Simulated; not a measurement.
# Simulated STM of honeycomb InAs on Ni(111), part 4 of 5

What would an STM show on honeycomb InAs on Ni(111) at several biases?

Plane-wave DFT, PBE-D3(BJ), built-in PAW (the session's first sound run).

So far, work function, upper face (eV): step 2 (relaxation, PBE D3(BJ)) 3.70; step 3 (images and spectra, PBE D3(BJ)) 3.69; step 4 (another functional: hamiltonian.xc = "r2scan") 3.75.

**5. Another functional: hamiltonian.xc = "lda"**

This step: plane-wave DFT, LDA, built-in PAW; Tersoff-Hamann images, but for the change named below.

The geometry is kept and the functional is LDA; other changes against the main runs: but for the change named below files and no dispersion term, which doesn't act on the electrons.

input.yaml

```yaml
crystal:
  lattice:
    - [4.36, 0.0, 0.0]
    - [-2.18, 3.7758707605, 0.0]
    - [0.0, 0.0, 26.0568188426]
  atoms:
    - { symbol: Ni, position: [0.0, 0.0, 0.3262101967], spin: 0.7 }
    - { symbol: Ni, position: [0.3333333333, 0.6666666667, 0.3262101967], spin: 0.7 }
    - { symbol: Ni, position: [0.6666666667, 0.3333333333, 0.3262101967], spin: 0.7 }
    - { symbol: Ni, position: [0.0, 0.33333333, 0.4042040976], spin: 0.7 }
    - { symbol: Ni, position: [0.33333333, 0.0, 0.4042040976], spin: 0.7 }
    - { symbol: Ni, position: [0.66666667, 0.66666667, 0.4042040976], spin: 0.7 }
    - { symbol: Ni, position: [0.0020696049, 0.6696618322, 0.4801541766], spin: 0.7 }
    - { symbol: Ni, position: [0.3303381678, 0.3324077727, 0.4801541766], spin: 0.7 }
    - { symbol: Ni, position: [0.6675922273, -0.0020696049, 0.4801541766], spin: 0.7 }
    - { symbol: Ni, position: [0.0, 0.0, 0.5578442294], spin: 0.7 }
    - { symbol: Ni, position: [0.3333333333, 0.6666666667, 0.5569834926], spin: 0.7 }
    - { symbol: Ni, position: [0.6666666667, 0.3333333333, 0.5546027816], spin: 0.7 }
    - { symbol: As, position: [0.6666666667, 0.3333333333, 0.6401575186] }
    - { symbol: In, position: [0.3333333333, 0.6666666667, 0.6685638661] }
magnetization:
  spin_polarized: true
kpoints:
  mp_grid: { grid: [18, 18, 1] }
hamiltonian:
  xc: lda
scf:
  occupations: { method: fermi_dirac, width: 0.05 }
  convergence: { dr2_threshold: 1.0e-09 }
  n_extra_bands: 28
efield:
  axis: 3
  dipole_correction: true
  ramp_position: 0.97
  ramp_width: 0.06
output:
  band_densities: [{ e_range: [-1.0, 0] }, { e_range: [0, 1.0] }]
  write_potential: true
  write_density: true
  volumetric_format: npy
```

Run with:

```bash
dft run input.yaml --threads 4 --pin off --max-ram 12288MiB --backend cpu --events-out ev --progress --plain --runs-dir out
```

Numbers of over 12 decimals in the logs are rounded to 6 here.

What it wrote:

```text
[...]
Crystal: 14 atoms, lattice volume = 428.968 Å³
Basis set: ecut = 420 eV, 8421 PW (Γ)
Bands: 150, of which v1, the nominal top of the filled ones, is band 122 counted from 1 (121 counted from 0)
Symmetry: 3 space group operations
k-points: 56 of 324 (time reversal used)
[...]
Starting moments: Σ|m| = 8.4 μB on 12 of 14 sites
[...]
SCF iter   1: F=—  HF=-79495.731599 eV  |F-HF|=—  |Δ(HF+E_count)|=         —  Δρ=3.19e-2 (↑1.45e-2 ↓3.19e-2)  dr2=3.28e1  dr2_m=1.05e0  M=9.119 μB ∫|m|=9.553 μB  β_m=1.00  ethr=3.10e-3  p=0.000 e·Å  D=4.25e-7 V/Å  ΔV_dip=-0.00 eV  dr2_dipole=7.97e0  V_vac-E_F(+/−)=7.25/7.25 eV  ⟨swp⟩=9.1  Hψ=81654  notcnv=0  defer=1089
[...]
SCF iter  19: F=-79506.709374 eV  HF=-79506.709374 eV  |F-HF|=1.46e-9  |Δ(HF+E_count)|=   1.28e-8  Δρ=1.05e-7 (↑2.12e-8 ↓1.05e-7)  dr2=1.21e-10  dr2_m=8.62e-12  M=7.054 μB ∫|m|=7.973 μB  ethr=1.00e-12  p=0.126 e·Å  D=5.32e-2 V/Å  ΔV_dip=-1.39 eV  dr2_dipole=1.76e-11  V_vac-E_F(+/−)=4.02/5.41 eV  ⟨swp⟩=2.4  Hψ=39774  notcnv=0
SCF 1 converged in 19 iterations: F = -79506.709374 eV  dr2 = 1.21e-10
[...]
SCF converged after 19 iterations
Magnetization: 7.0537 μB (125.5269 up, 118.4731 down)
Absolute magnetization: 7.9810 μB (∫|ρ↑−ρ↓|, with the PAW one-centre terms)
[...]
Per-site moments (μB) at R_I (Å): [(0.665372, 1.030615), (0.681729, 1.030615), (0.707381, 1.030615), (0.694437, 1.010139), (0.694437, 1.010139), (0.694437, 1.010139), (0.641913, 1.002604), (0.641913, 1.002604), (0.641913, 1.002604), (0.589621, 1.025914), (0.493950, 1.019866), (0.320893, 0.919580), (-0.00432043, 0.919580), (-0.012560, 1.082323)]
Free energy (F): -79506.709374 eV
[...]
Internal energy: -79506.514691 eV  (E = F + TS)
E sigma→0 (E₀):  -79506.612032 eV
Entropy (-TS):   -0.194683 eV (-13.906 meV/atom)
Fermi energy:    3.763463 eV
Dipole field:    D = 0.053189 V/Å  (p = 0.126092 e·Å, saw-weighted, corrected)
Work function:   Φ+ = 4.0196 eV   Φ− = 5.4056 eV
[...]
--- Band table (eV; the first three rows and the last of 112) ---
  k-point 0 ↑: bands = [... 118 lower, 3.0533, 3.0603, 3.0603, 3.1703, 3.2176, 3.2176, 3.2400, 3.2400, ... 24 higher]
  k-point 1 ↑: bands = [... 118 lower, 3.0616, 3.0826, 3.0950, 3.1303, 3.1905, 3.2125, 3.2331, 3.4930, ... 24 higher]
  k-point 2 ↑: bands = [... 118 lower, 3.0806, 3.1072, 3.1375, 3.1461, 3.2053, 3.2160, 3.2700, 3.8624, ... 24 higher]
  k-point 55 ↓: bands = [... 118 lower, 3.6455, 3.6487, 3.6778, 3.7236, 3.7246, 3.7387, 3.9637, 3.9664, ... 24 higher]
--- Band densities, each state counted as filled ---
  window                                       electrons  max residual (eV)  cut levels
  e_range: [-1, 0]                 14.916667 + 17.719136             2.3e-6           0
  e_range: [0, 1]                    2.561728 + 8.796296             4.7e-4           0
```

Wall time 7 min (4 threads of Intel Xeon Platinum 8488C (Sapphire Rapids), shared host); peak memory 6.8 GiB.

This step gave:

```
energy at zero smearing        : -79506.6120 eV
total moment                   : 7.054 μB
work function, upper face      : 4.020 eV
work function, lower face      : 5.406 eV
dipole along the normal        : 0.1261 e·Å
decay constant at -1 V         : 1.126 Å⁻¹
decay constant at +1 V         : 1.032 Å⁻¹
step between the vacuum levels : -1.386 eV
```

Tip height over the top atom over a1 and a2. Constant current at the density 3.119e-04 e/Å^3, sample bias -1 V.

Ten even steps from '_' (2.70 Å) to '@' (3.28 Å), each cell a mean:
```
______..::::--==++++******************++++====--::::..______
__....::--====++****################****++++==--::::..______
....::--==++++**####%%%%%%%%%%%%%%####****++==--::::..______
::::--==++**####%%%%%%@@@@@@%%%%%%####****++==--::::........
----==++**####%%%%@@@@@@@@@@@@%%%%%%##**++++==--::........::
--==++**####%%@@@@@@@@@@@@@@@@@@%%####**++==----::......::--
==++**####%%@@@@@@@@@@@@@@@@@@%%%%##****++==--::::....::::--
++****##%%%%@@@@@@@@@@@@@@@@%%%%####**++==--::::....::::--==
++**####%%@@@@@@@@@@@@@@@@%%%%####**++==----::......::----==
++**##%%%%%%@@@@@@@@@@@@%%%%####**++==----::........::--==++
****####%%%%%%@@@@@@%%%%%%##****++==--::::........::::--==++
****####%%%%%%%%%%%%######**++++==--::....______..::::--==++
++****################****++====--::....________..::::--==++
++++****************++++====--::::..____________..::::--====
==++++++++++++++++++====----::....______________....::----==
==================------::::....______________......::::----
------------------::::::........____________........::::::--
::::::::::::::::::::..................................::::::
......................::::::::::::::::::::::::::............
__________........::::::--------------------::::::........__
__________....::::------==================----::::......____
________....::----====++++++++++++++++++====----::::..______
```
Columns: a1 from 0 to 0.967; rows upwards: a2 from 0 to 0.967.

Tip height over the top atom over a1 and a2. Constant current at the density 2.976e-04 e/Å^3, sample bias -1 V, tip polarisation 0.4 along the up spin.

Ten even steps from '0' (2.70 Å) to '9' (3.27 Å), each cell a mean:
```
000122345566667766655443221000
011234456677777777665543221000
112345567788888887765543221000
223456778889998887766543211111
334567788999999888765543211112
345677889999999887765433211123
456778999999999887665432212233
566788999999998877654332222234
567789999999988776543322122344
667888999999887765433211122345
667788899988877654332111122345
667788888877765543221111123345
566777777776654432111001123345
556666666655443321100001122344
455555555544332211000001122334
444444444333221110000011122333
333333333222211111111111122223
222222222222111111111111122222
111111111122222222222222211111
000001112223333333333322211110
000001122334444444444332211100
000011233445555555554433211000
```
Columns: a1 from 0 to 0.967; rows upwards: a2 from 0 to 0.967.

Tip height over the top atom over a1 and a2. Constant current at the density 6.189e-04 e/Å^3, sample bias +1 V.

Ten even steps from '_' (2.60 Å) to '@' (3.32 Å), each cell a mean:
```
____....::----==++++******########******++++==----::..______
__....::--==++++****##################****++==----::..______
..::::--==++****####%%%%%%%%%%%%%%####****++==----::....____
::--==++++**####%%%%%%@@@@@@@@%%%%%%####**++==--::::........
--==++++**####%%%%@@@@@@@@@@@@@@%%%%##****++==--::::......::
==++++**##%%%%@@@@@@@@@@@@@@@@@@%%%%##**++++==--::::..::::--
==++**##%%%%@@@@@@@@@@@@@@@@@@%%%%####**++==--::::::::::--==
++**####%%%%@@@@@@@@@@@@@@@@@@%%%%##**++====--::::::::::--==
****##%%%%@@@@@@@@@@@@@@@@@@%%%%##**++++==--::::..::::--==++
**####%%%%@@@@@@@@@@@@@@%%%%####**++++==--::::....::::--==++
**####%%%%%%@@@@@@@@%%%%%%####**++++==--::........::----==++
****####%%%%%%%%%%%%%%####****++==----::..........::--====++
****##################****++++==--::::....____....::--====++
++******########******++++==----::....________....::----==++
++++++++******++++++====----::::....__________....::::--====
======++++++========----::::::....__________......::::----==
--------------------::::::........................::::::----
::::::::::::::::::::::::::::::::::::::::::::::::::::::::::::
..................::::::::::::::::::::::::::::::::::........
________........::::::--------========--------::::::......__
__________....::::----======++++++++++======----::::....____
________..::::----==++++++++********++++++====--::::..______
```
Columns: a1 from 0 to 0.967; rows upwards: a2 from 0 to 0.967.

Tip height over the top atom over a1 and a2. Constant current at the density 6.317e-04 e/Å^3, sample bias +1 V, tip polarisation 0.4 along the up spin.

Values in Å, 12 rows by 16 columns, each cell a mean:
```
2.64 2.72 2.82 2.93 3.01 3.08 3.13 3.15 3.14 3.11 3.06 2.98 2.88 2.77 2.68 2.62
2.74 2.86 2.97 3.07 3.15 3.20 3.23 3.23 3.21 3.17 3.09 3.00 2.89 2.77 2.69 2.67
2.88 3.00 3.10 3.19 3.25 3.29 3.30 3.29 3.25 3.18 3.09 2.98 2.87 2.76 2.72 2.77
2.98 3.09 3.19 3.26 3.30 3.32 3.32 3.29 3.23 3.15 3.05 2.93 2.82 2.75 2.77 2.86
3.05 3.15 3.23 3.28 3.31 3.31 3.29 3.25 3.17 3.08 2.96 2.85 2.76 2.75 2.82 2.93
3.08 3.17 3.23 3.27 3.28 3.27 3.23 3.17 3.08 2.97 2.85 2.75 2.71 2.76 2.86 2.97
3.07 3.14 3.18 3.20 3.20 3.17 3.11 3.03 2.93 2.82 2.72 2.67 2.68 2.76 2.87 2.98
3.02 3.07 3.09 3.10 3.08 3.03 2.97 2.89 2.79 2.70 2.64 2.63 2.67 2.76 2.85 2.94
2.92 2.95 2.96 2.95 2.92 2.87 2.81 2.75 2.69 2.65 2.64 2.65 2.69 2.75 2.81 2.87
2.80 2.81 2.81 2.80 2.78 2.76 2.75 2.74 2.73 2.73 2.73 2.73 2.73 2.75 2.76 2.78
2.67 2.67 2.69 2.71 2.75 2.79 2.83 2.86 2.87 2.88 2.86 2.83 2.79 2.75 2.71 2.69
2.61 2.63 2.69 2.77 2.85 2.92 2.97 3.01 3.02 3.00 2.97 2.92 2.85 2.76 2.69 2.63
```
Columns: a1 from 0 to 0.967; rows upwards: a2 from 0 to 0.967.

Site moment by atom:

| atom | site moment (μB) |
| --- | --- |
| Ni1 | 0.665 |
| Ni2 | 0.682 |
| Ni3 | 0.707 |
| Ni4 | 0.694 |
| Ni5 | 0.694 |
| Ni6 | 0.694 |
| Ni7 | 0.642 |
| Ni8 | 0.642 |
| Ni9 | 0.642 |
| Ni10 | 0.590 |
| Ni11 | 0.494 |
| Ni12 | 0.321 |
| As13 | -0.004 |
| In14 | -0.013 |

The work function comes to 4.02 eV, +0.33 eV from the first level.

**6. A changed input**

This step: plane-wave DFT, PBE-D3(BJ), built-in PAW; Tersoff-Hamann images.

A run with a changed input: it repeats the earlier run that gave the images with kpoints.mp_grid.grid from [18, 18, 1] to [4, 4, 1]; its output block differs too.

input.yaml, as its differences from that of step 5:

```diff
@@ -23,5 +23,6 @@
 kpoints:
-  mp_grid: { grid: [18, 18, 1] }
+  mp_grid: { grid: [4, 4, 1] }
 hamiltonian:
-  xc: lda
+  xc: pbe
+  dispersion: d3bj
 scf:
```

What it wrote:

```text
[...]
Crystal: 14 atoms, lattice volume = 428.968 Å³
Basis set: ecut = 420 eV, 8421 PW (Γ)
Bands: 150, of which v1, the nominal top of the filled ones, is band 122 counted from 1 (121 counted from 0)
Symmetry: 3 space group operations
k-points: 4 of 16 (time reversal used)
[...]
Starting moments: Σ|m| = 8.4 μB on 12 of 14 sites
[...]
SCF iter   1: F=—  HF=-80520.957037 eV  |F-HF|=—  |Δ(HF+E_count)|=         —  Δρ=2.69e-2 (↑1.81e-2 ↓2.69e-2)  dr2=3.59e1  dr2_m=1.26e0  M=9.316 μB ∫|m|=9.812 μB  β_m=1.00  ethr=3.10e-3  p=0.000 e·Å  D=4.25e-7 V/Å  ΔV_dip=-0.00 eV  dr2_dipole=9.94e0  V_vac-E_F(+/−)=6.94/6.94 eV  ⟨swp⟩=10.1  Hψ=5969  notcnv=0  defer=42
[...]
SCF iter  20: F=-80532.596345 eV  HF=-80532.596345 eV  |F-HF|=2.91e-11  |Δ(HF+E_count)|=  7.57e-10  Δρ=2.29e-7 (↑7.51e-8 ↓2.29e-7)  dr2=3.76e-10  dr2_m=3.46e-11  M=8.158 μB ∫|m|=9.235 μB  ethr=1.00e-12  p=0.113 e·Å  D=4.79e-2 V/Å  ΔV_dip=-1.25 eV  dr2_dipole=2.03e-11  V_vac-E_F(+/−)=3.76/5.01 eV  ⟨swp⟩=11.6  Hψ=5284  notcnv=0
SCF 1 converged in 20 iterations: F = -80532.596345 eV  dr2 = 3.76e-10
[...]
SCF converged after 20 iterations
Magnetization: 8.1578 μB (126.0789 up, 117.9211 down)
Absolute magnetization: 9.2437 μB (∫|ρ↑−ρ↓|, with the PAW one-centre terms)
[...]
Per-site moments (μB) at R_I (Å): [(0.755494, 1.030615), (0.759776, 1.030615), (0.785663, 1.030615), (0.780706, 1.010139), (0.780706, 1.010139), (0.780706, 1.010139), (0.751162, 1.002604), (0.751162, 1.002604), (0.751162, 1.002604), (0.704702, 1.025914), (0.586419, 1.019866), (0.423092, 0.919580), (0.000986866, 0.919580), (-0.00758631, 1.082323)]
Free energy (F): -80532.596345 eV
[...]
Internal energy: -80532.410310 eV  (E = F + TS)
E sigma→0 (E₀):  -80532.503328 eV
Entropy (-TS):   -0.186036 eV (-13.288 meV/atom)
Fermi energy:    4.134542 eV
Dipole field:    D = 0.047854 V/Å  (p = 0.113445 e·Å, saw-weighted, corrected)
Work function:   Φ+ = 3.7622 eV   Φ− = 5.0092 eV
[...]
--- Band table (eV; the first three rows and the last of 8) ---
  k-point 0 ↑: bands = [... 118 lower, 3.3101, 3.3101, 3.3222, 3.4725, 3.4725, 3.5103, 3.5847, 3.5847, ... 24 higher]
  k-point 1 ↑: bands = [... 118 lower, 3.3628, 3.4005, 3.4427, 3.4605, 3.4703, 3.5186, 3.9383, 4.8227, ... 24 higher]
  k-point 2 ↑: bands = [... 118 lower, 3.3894, 3.4103, 3.4143, 3.4622, 3.5001, 3.6436, 3.7304, 3.7757, ... 24 higher]
  k-point 3 ↓: bands = [... 118 lower, 4.1898, 4.1953, 4.2309, 4.3293, 4.3784, 4.3975, 4.5057, 4.5489, ... 24 higher]
--- Band densities, each state counted as filled ---
  window                                       electrons  max residual (eV)  cut levels
  e_range: [-1, 0]                 13.375000 + 16.562500             2.0e-6           0
  e_range: [0, 1]                    2.500000 + 9.750000             1.4e-4           0
```

Run time: 32 s. Hardware: 4 threads; peak memory 1.8 GiB; 1.9 min of CPU time.

| quantity | this run | earlier run | difference |
| --- | --- | --- | --- |
| work function, upper face (eV) | 3.762 | 3.693 | 0.069 |
| work function, lower face (eV) | 5.009 | 5.005 | 0.0040 |
| dipole along the normal (e·Å) | 0.1134 | 0.1194 | -0.0059 |
| total moment (μB) | 8.158 | 7.300 | 0.86 |
| decay constant at -1 V (Å⁻¹) | 1.069 | 1.065 | 0.0045 |
| corrugation at -1 V, setpoint from 3 Å (Å) | 0.6254 | 0.6216 | 0.0038 |
| corrugation at -1 V, setpoint from 3 Å, polarised tip (Å) | 0.6150 | 0.6063 | 0.0087 |
| decay constant at +1 V (Å⁻¹) | 0.9670 | 0.9720 | -0.0050 |
| corrugation at +1 V, setpoint from 3 Å (Å) | 0.8117 | 0.7967 | 0.015 |

What moves beyond 0.01 in its unit (for the dipole 0.5 % and 5e-5 e·Å, for corrugations under 0.1 Å a tenth of their size): total moment (+0.858 μB), dipole along the normal (-0.00593 e·Å), work function, upper face (+0.0692 eV) and corrugation at +1 V, setpoint from 3 Å (+0.015 Å).

The change shows in the results, which are not taken further.

(Part 4 of 5 ends here.)

[Logs are printed without paths, hosts, clocks, repeated set-up lines and the standing remarks that a program may print on its own settings, such as how far it seeks lower states.]

[Hosts, paths, dates, database ids (printed as entryN), source tags and the programs' standing remarks are cut or masked in the printed files.]
